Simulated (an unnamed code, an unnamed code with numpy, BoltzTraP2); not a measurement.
# LuGaN2 (invented, CuAu-ordered zincblende type): Seebeck coefficient, 600 K against p-type doping, fitted and tested on a withheld row

System: LuGaN2 (invented, CuAu-ordered zincblende type), 1 Ga, 1 Lu and 2 N in the cell, space group P-4m2. Cell as run: a = 3.402, b = 3.402, c = 4.769 Å, angles 90.0, 90.0, 90.0°, 4 atoms. From the study “LuGaN2 (invented, CuAu-ordered zincblende type): band edges, effective masses and transport”.

Method: DFT PBEsol, scalar-relativistic, plane waves, PAW (unnamed code). Settings shared by all rows: cutoff 420 eV. Semilocal functionals usually give gaps that are too small, and light masses that are too light along with them. Spin–orbit coupling is left out, which can shift and split bands of the heavier elements. The structure was built on a prototype and is not known to exist; its stability against other structures was not tested.

Boltzmann transport in rigid bands with a constant relaxation time, without phonon drag. Mean of the diagonal.

Results; the value marked ? is withheld:

| p-type doping (cm⁻³) | Seebeck coefficient, 600 K (μV/K) |
| --- | --- |
| 1.000e17 | ? |
| 1.000e18 | 708.0 |
| 3.000e18 | 613.6 |
| 1.000e19 | 510.3 |
| 3.000e19 | 417.1 |
| 1.000e20 | 318.2 |
| 3.000e20 | 235.6 |
| 1.000e21 | 160.1 |

What Seebeck coefficient, 600 K should the row at p-type doping = 1.000e17 cm⁻³ hold? Fit a suitable law to the other rows.

**Law.** For a non-degenerate semiconductor the Seebeck coefficient moves by (k/e) ln 10 = 198 μV/K for each decade of carriers, a straight line in log10 n. Only rows with |S| over 200 μV/K (a picked bound, near the onset of degeneracy) and past any maximum of |S| are used. In symbols, S = c0 + c1 log10 n, with Seebeck coefficient, 600 K in μV/K.

**Fit.** Least squares on 6 rows: the means are 19.2385 for log10 n and 467.133 for the value; the sums about the means are Sxx = 4.34129 and Sxy = -832.243. So c1 = Sxy/Sxx = -191.704 and c0 = 467.133 − c1 × 19.2385 = 4155.23.

| p-type doping (cm⁻³) | log10 n | computed | fit | computed − fit |
| --- | --- | --- | --- | --- |
| 1.000e18 | 18 | 708.0 | 704.56 | 3.44 |
| 3.000e18 | 18.477 | 613.6 | 613.12 | 0.48 |
| 1.000e19 | 19 | 510.3 | 512.85 | -2.55 |
| 3.000e19 | 19.477 | 417.1 | 421.41 | -4.31 |
| 1.000e20 | 20 | 318.2 | 321.15 | -2.95 |
| 3.000e20 | 20.477 | 235.6 | 229.71 | 5.89 |

The slope is -192 μV/K a decade, 97 % of the non-degenerate 198.

**Prediction.** At p-type doping = 1.000e17 cm⁻³, log10 n = 17, so the law predicts 896.26 μV/K. The computed value is 894.0 μV/K, 2.26 below the prediction (0.3 % of it). The row lies beyond the fitted rows, so this is an extrapolation. The miss is smaller than the rms residual of the fit, 3.67.

Wall times in the study that this comes from, which may hold more runs than are used here (unnamed code, PBEsol, LuGaN2, 4 atoms, cutoff 420 eV), all on 2 threads of AMD EPYC 7R43 (Zen 3), shared host:

| run | k-mesh | dense mesh | runs | wall time |
| --- | --- | --- | --- | --- |
| SCF | 6×6×4 | – | 1 | 5 s |
| cell relaxation | 6×6×4 | – | 1 | 45 s |
| cell relaxation | 8×8×6 | – | 2 | 19 to 33 s each |
| SCF, dense-mesh levels and bands, from a saved state | 8×8×6 | 18×18×12 | 1 | 44 s |
| SCF and states at listed k-points, from a saved state | 8×8×6 | – | 1 | 22 s |

[Hosts, paths, dates, database ids (printed as entryN), source tags and the programs' standing remarks are cut or masked in the printed files.]
